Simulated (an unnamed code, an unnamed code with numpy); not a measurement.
# ZnPbO2 (invented, CuAu-ordered zincblende type): hot electrons and the phonons, part 2 of 4

Aim: follow the phonons of ZnPbO2 (invented, CuAu-ordered zincblende type) as the electron temperature rises. The cell was relaxed beforehand at this level; its volume lies 19.7 % over that of the starting entry.

unnamed code; DFT PBE, scalar-relativistic, plane waves, PAW.

So far. Step 3 (Ground state, smearing width 0.05 eV, width 0.05 eV): At this level the gap is 0.55 eV on the k-mesh of the self-consistent run, which can miss the band edges. The relaxed cell has a = 3.596, c = 5.136 Å (conventional setting).

## Step 4: Phonons, smearing width 0.05 eV, width 0.05 eV

Phonons follow from the second derivative of the energy, found here by linear response.

input.yaml reads:

```yaml
crystal:
  lattice:
    - [3.5960526516, 0.0, 0.0]
    - [0.0, 3.5960526516, 0.0]
    - [0.0, 0.0, 5.1355543411]
  atoms:
    - { symbol: Zn, position: [0.0, 0.0, 0.0] }
    - { symbol: Pb, position: [0.5, 0.5, 0.5] }
    - { symbol: O, position: [0.0, 0.5, 0.1876840654] }
    - { symbol: O, position: [0.5, 0.0, 0.8123159346] }
kpoints:
  mp_grid: { grid: [8, 8, 6] }
hamiltonian:
  xc: pbe
scf:
  occupations: { method: fermi_dirac, width: 0.05 }
  n_extra_bands: 10
output:
  eigenvalues: true
phonons:
  method: dfpt
```

On the command line:

```bash
> dft run input.yaml --threads 4 --pin off --max-ram 8192MiB --backend cpu --events-out ev --progress --plain --runs-dir out
```

Numbers of over 12 decimals in the logs are rounded to 6 here.

Output:

```text
[...]
zone centre: on kpoints.mp_grid the ground state, and the responses unless they are solved on pairs of k-points, stand on 100 of the mesh's 384 k-points, reduced under 4 symmetry operations, with k and −k counted as one. Each operation leaves every solved displacement unchanged or reverses it
[...]
Crystal: 4 atoms, lattice volume = 66.411 Å³
Basis set: ecut = 420 eV, 1281 PW (Γ), exchange–correlation on 50×50×72 points (8 copies of the dense FFT grid, shifted against one another)
Bands: 29, of which v1, the nominal top of the filled ones, is band 19 counted from 1 (18 counted from 0)
Symmetry: 8 space group operations
k-points: 100 of 384 (irreducible under 4 space group operations, time reversal used)
[...]
SCF iter   1: F=—  HF=-16359.635268 eV  |F-HF|=—  |Δ(HF+E_count)|=         —  Δρ=5.35e-3  dr2=6.54e-3  ethr=1.77e-3  ⟨swp⟩=6.1  Hψ=13844  notcnv=0  defer=64
[...]
SCF iter  11: F=-16359.635039 eV  HF=-16359.635039 eV  |F-HF|=1.82e-12  |Δ(HF+E_count)|=  8.55e-11  Δρ=5.08e-8  dr2=1.68e-12  ethr=1.00e-12  ⟨swp⟩=11.4  Hψ=16982  notcnv=0
SCF 1 converged in 11 iterations: F = -16359.635039 eV  dr2 = 1.68e-12
[...]
DFPT response loops at Γ: preconditioner auto → Kerker (q_TF=auto, 2.486 Å⁻¹) (partly filled bands, converged f_vac=0.027); β = 1.00, the filter's whole step (`scf.mixing.beta` (0.50) is not read by the response loops under this deck's `scf.mixing.preconditioner`; to damp them name `kerker` or `kerker_dos`, under which they read `scf.mixing.beta`, and type it under 1.00, their step now; both keys bind the ground state too); Broyden in place of MSR1
SCF converged after 11 iterations
Free energy (F): -16359.635039 eV
[...]
Internal energy: -16359.635022 eV  (E = F + TS)
E sigma→0 (E₀):  -16359.635030 eV
Entropy (-TS):   -0.000017 eV (-0.004 meV/atom)
Fermi energy:    8.529034 eV
[...]
--- Band table (eV; the first three rows and the last of 100) ---
  k-point 0: bands = [... 15 lower, 5.2183, 6.1444, 6.5317, 6.5317, 10.4991, 11.7521, 14.1043, 14.1043, ... 6 higher]
  k-point 1: bands = [... 15 lower, 5.0293, 6.4429, 6.4429, 6.5009, 10.1511, 12.0445, 14.0822, 14.0822, ... 6 higher]
  k-point 2: bands = [... 15 lower, 5.0822, 6.2273, 6.2273, 7.2328, 9.4018, 12.6711, 14.0408, 14.0408, ... 6 higher]
  k-point 99: bands = [... 15 lower, 4.1752, 4.6764, 5.1693, 8.2453, 10.6814, 10.6814, 13.9108, 15.0273, ... 6 higher]
--- Phonons (Γ-DFPT): 7 representative perturbations + reference, on 100 of 384 k-points (Σ response iterations 24) ---
  k mesh reduced under 4 symmetry operations, with k and −k counted as one. Each operation leaves every solved displacement unchanged or reverses it
  ASR residual: 2.704e-5 → 0.000e0 eV/Å²; symmetrization residual: 6.757e-6 eV/Å²
  ASR residual per site (eV/Å²): 2.70e-5 1.37e-5 1.30e-5 1.30e-5
  Γ frequencies (cm⁻¹): 0.00 0.00 0.00 96.64 96.64 171.81 261.19 280.81 280.81 338.54 338.54 413.53
  non-analytic LO–TO correction: not included (Born effective charges unavailable; polar crystals: no LO–TO splitting at Γ)
```

Wall time 32 s (4 threads of Arm Neoverse V2, shared host); peak memory 0.83 GiB; 2 min of CPU time.

This step gave:

* point group: -42m

## Step 5: Ground state, smearing width 0.3 eV, width 0.3 eV

The geometry of step 3 again, with the smearing width changed.

input.yaml: that of step 4 with these lines changed.

```diff
@@ -15,7 +15,8 @@
 scf:
-  occupations: { method: fermi_dirac, width: 0.05 }
+  occupations: { method: fermi_dirac, width: 0.3 }
   n_extra_bands: 10
 output:
+  forces: true
+  stress: true
   eigenvalues: true
-phonons:
-  method: dfpt
+  populations: true
```

Output:

```text
[...]
Crystal: 4 atoms, lattice volume = 66.411 Å³
Basis set: ecut = 420 eV, 1281 PW (Γ), exchange–correlation on 50×50×72 points (8 copies of the dense FFT grid, shifted against one another)
Bands: 29, of which v1, the nominal top of the filled ones, is band 19 counted from 1 (18 counted from 0)
Symmetry: 8 space group operations
[...]
k-points: 60 of 384 (time reversal used)
[...]
k-point 2: bands = [... 15 lower, 5.0549, 6.2012, 6.2012, 7.2104, 9.3868, 12.6642, 14.0411, 14.0411, ... 6 higher]
  k-point 59: bands = [... 15 lower, 4.1571, 4.6512, 5.1535, 8.2147, 10.6747, 10.6747, 13.9022, 15.0106, ... 6 higher]
--- Löwdin populations: 4 sites ---
  site symbol       q [e]
     0     Zn     10.5836
     1     Pb     13.2242
     2      O      6.9732
     3      O      6.9732
  spilling = 0.006467 (of n_electrons = 38.000000)
[key lines of the parts left out:]
SCF converged after 9 iterations
Free energy (F): -16359.664027 eV
Fermi energy:    8.675789 eV
P = ⅓ Tr σ = -0.0067 GPa (-0.067 kbar)
```

Elapsed: 3.3 s, on 4 threads; peak memory 0.47 GiB.

Against step 3 (now smearing width 0.3 eV and width 0.3 eV), the free energy moves by -7.2 meV an atom, the gap on the ground-state mesh goes from 0.55 to 0.57 eV and the direct gap on the ground-state mesh goes from 0.972 eV to 0.984 eV.

## Step 6: Phonons, smearing width 0.3 eV, width 0.3 eV

Against step 4, at the same geometry, the smearing width changes.

input.yaml: that of step 5 with these lines changed.

```diff
@@ -18,5 +18,4 @@
 output:
-  forces: true
-  stress: true
   eigenvalues: true
-  populations: true
+phonons:
+  method: dfpt
```

Output:

```text
[...]
Crystal: 4 atoms, lattice volume = 66.411 Å³
Basis set: ecut = 420 eV, 1281 PW (Γ), exchange–correlation on 50×50×72 points (8 copies of the dense FFT grid, shifted against one another)
Bands: 29, of which v1, the nominal top of the filled ones, is band 19 counted from 1 (18 counted from 0)
Symmetry: 8 space group operations
k-points: 100 of 384 (irreducible under 4 space group operations, time reversal used)
[...]
k-point 1: bands = [... 15 lower, 5.0099, 6.4151, 6.4151, 6.4790, 10.1381, 12.0346, 14.0834, 14.0834, ... 6 higher]
  k-point 2: bands = [... 15 lower, 5.0550, 6.2013, 6.2013, 7.2104, 9.3868, 12.6643, 14.0411, 14.0411, ... 6 higher]
  k-point 99: bands = [... 15 lower, 4.1572, 4.6513, 5.1536, 8.2148, 10.6747, 10.6747, 13.9024, 15.0107, ... 6 higher]
[...]
ASR residual: 1.079e-4 → 0.000e0 eV/Å²; symmetrization residual: 5.769e-6 eV/Å²
  ASR residual per site (eV/Å²): 5.02e-5 6.45e-5 1.08e-4 1.08e-4
[...]
[key lines of the parts left out:]
SCF converged after 13 iterations
Free energy (F): -16359.664027 eV
Fermi energy:    8.675845 eV
```

Run time: 34 s. Hardware: 4 threads; peak memory 0.84 GiB; 2.1 min of CPU time.

Against step 4 (now smearing width 0.3 eV and width 0.3 eV), the free energy moves by -7.2 meV an atom, the gap on the ground-state mesh goes from 0.55 to 0.57 eV and the direct gap on the ground-state mesh goes from 0.972 eV to 0.984 eV.

## Step 7: Ground state, smearing width 0.7 eV, width 0.7 eV

Against step 5, at the same geometry, the smearing width changes.

input.yaml: that of step 6 with these lines changed.

```diff
@@ -15,7 +15,8 @@
 scf:
-  occupations: { method: fermi_dirac, width: 0.3 }
+  occupations: { method: fermi_dirac, width: 0.7 }
   n_extra_bands: 10
 output:
+  forces: true
+  stress: true
   eigenvalues: true
-phonons:
-  method: dfpt
+  populations: true
```

Output:

```text
[...]
Crystal: 4 atoms, lattice volume = 66.411 Å³
Basis set: ecut = 420 eV, 1281 PW (Γ), exchange–correlation on 50×50×72 points (8 copies of the dense FFT grid, shifted against one another)
Bands: 29, of which v1, the nominal top of the filled ones, is band 19 counted from 1 (18 counted from 0)
Symmetry: 8 space group operations
[...]
k-points: 60 of 384 (time reversal used)
[...]
k-point 2: bands = [... 15 lower, 4.8838, 6.0296, 6.0296, 7.0620, 9.2994, 12.6137, 14.0736, 14.0736, ... 6 higher]
  k-point 59: bands = [... 15 lower, 4.0431, 4.4844, 5.0244, 8.0550, 10.6536, 10.6536, 13.8667, 14.8785, ... 6 higher]
--- Löwdin populations: 4 sites ---
  site symbol       q [e]
     0     Zn     10.5811
     1     Pb     13.2955
     2      O      6.9389
     3      O      6.9389
  spilling = 0.006463 (of n_electrons = 38.000000)
[key lines of the parts left out:]
SCF converged after 7 iterations
Free energy (F): -16360.157728 eV
Fermi energy:    8.649521 eV
P = ⅓ Tr σ = 0.9344 GPa (9.344 kbar)
```

Run time: 3.3 s. Hardware: 4 threads; peak memory 0.47 GiB; 13 s of CPU time.

Against step 5 (now smearing width 0.7 eV and width 0.7 eV), the free energy moves by -123.4 meV an atom, the gap on the ground-state mesh goes from 0.57 to 0.65 eV, the pressure goes from -0.01 to 0.93 GPa and the direct gap on the ground-state mesh goes from 0.984 eV to 1.07 eV. The largest force, 0.24 eV/Å, shows that the atoms would still move at this level, mesh and basis.

## Step 8: Phonons, smearing width 0.7 eV, width 0.7 eV

The geometry of step 6 again, with the smearing width changed.

input.yaml: that of step 7 with these lines changed.

```diff
@@ -18,5 +18,4 @@
 output:
-  forces: true
-  stress: true
   eigenvalues: true
-  populations: true
+phonons:
+  method: dfpt
```

Output:

```text
[...]
Crystal: 4 atoms, lattice volume = 66.411 Å³
Basis set: ecut = 420 eV, 1281 PW (Γ), exchange–correlation on 50×50×72 points (8 copies of the dense FFT grid, shifted against one another)
Bands: 29, of which v1, the nominal top of the filled ones, is band 19 counted from 1 (18 counted from 0)
Symmetry: 8 space group operations
k-points: 100 of 384 (irreducible under 4 space group operations, time reversal used)
[...]
k-point 1: bands = [... 15 lower, 4.8696, 6.2339, 6.2339, 6.3260, 10.0657, 11.9621, 14.1209, 14.1209, ... 6 higher]
  k-point 2: bands = [... 15 lower, 4.8838, 6.0296, 6.0296, 7.0620, 9.2994, 12.6137, 14.0736, 14.0736, ... 6 higher]
  k-point 99: bands = [... 15 lower, 4.0431, 4.4844, 5.0244, 8.0549, 10.6535, 10.6535, 13.8666, 14.8785, ... 6 higher]
[...]
ASR residual: 7.740e-4 → 0.000e0 eV/Å²; symmetrization residual: 3.493e-6 eV/Å²
  ASR residual per site (eV/Å²): 2.44e-4 1.92e-4 7.74e-4 7.74e-4
[...]
[key lines of the parts left out:]
SCF converged after 10 iterations
Free energy (F): -16360.157728 eV
Fermi energy:    8.649493 eV
```

It took 38 s on 4 threads; peak memory 0.87 GiB; 2.4 min of CPU time.

Against step 6 (now smearing width 0.7 eV and width 0.7 eV), the free energy moves by -123.4 meV an atom, the gap on the ground-state mesh goes from 0.57 to 0.65 eV and the direct gap on the ground-state mesh goes from 0.984 eV to 1.07 eV.

## Step 9: The series

This step: DFT PBE, scalar-relativistic, plane waves, PAW (unnamed code with numpy post-processing).

At the cell of the ground state; adiabatic phonons, no LO-TO term. Series, by row:

| Fermi-Dirac width x as an electron temperature (eV) | electron temperature (K) | pressure change (GPa) | gap between the band sets (eV) | Fermi level - valence top (eV) | largest force component (eV/Å) | highest Γ mode (cm⁻¹) | lowest optical Γ mode (cm⁻¹) | lowest mode off Γ (cm⁻¹) |
| --- | --- | --- | --- | --- | --- | --- | --- | --- |
| 0.05 | 580 | 0.001 | 0.5506 | 0.2837 | 1.00e-4 | 413.5 | 96.6 | - |
| 0.3 | 3481 | -0.005 | 0.5679 | 0.461 | 0.0066 | 402.5 | 96.2 | - |
| 0.7 | 8123 | 0.936 | 0.6512 | 0.5946 | 0.2435 | 354.1 | 89.9 | - |

Frequency against Fermi-Dirac width x as an electron temperature:

| Fermi-Dirac width x as an electron temperature (eV) | highest Γ mode (cm⁻¹) | lowest optical Γ mode (cm⁻¹) |
| --- | --- | --- |
| 0.050 | 414 | 96.6 |
| 0.300 | 402 | 96.2 |
| 0.700 | 354 | 89.9 |

(Part 2 of 4 ends here.)

[Launcher and loader lines and one remark on files are left out of these logs.]

[Logs are printed without paths, hosts, clocks, repeated set-up lines and the standing remarks that a program may print on its own settings, such as how far it seeks lower states.]

[Hosts, paths, dates, database ids (printed as entryN), source tags and the programs' standing remarks are cut or masked in the printed files.]
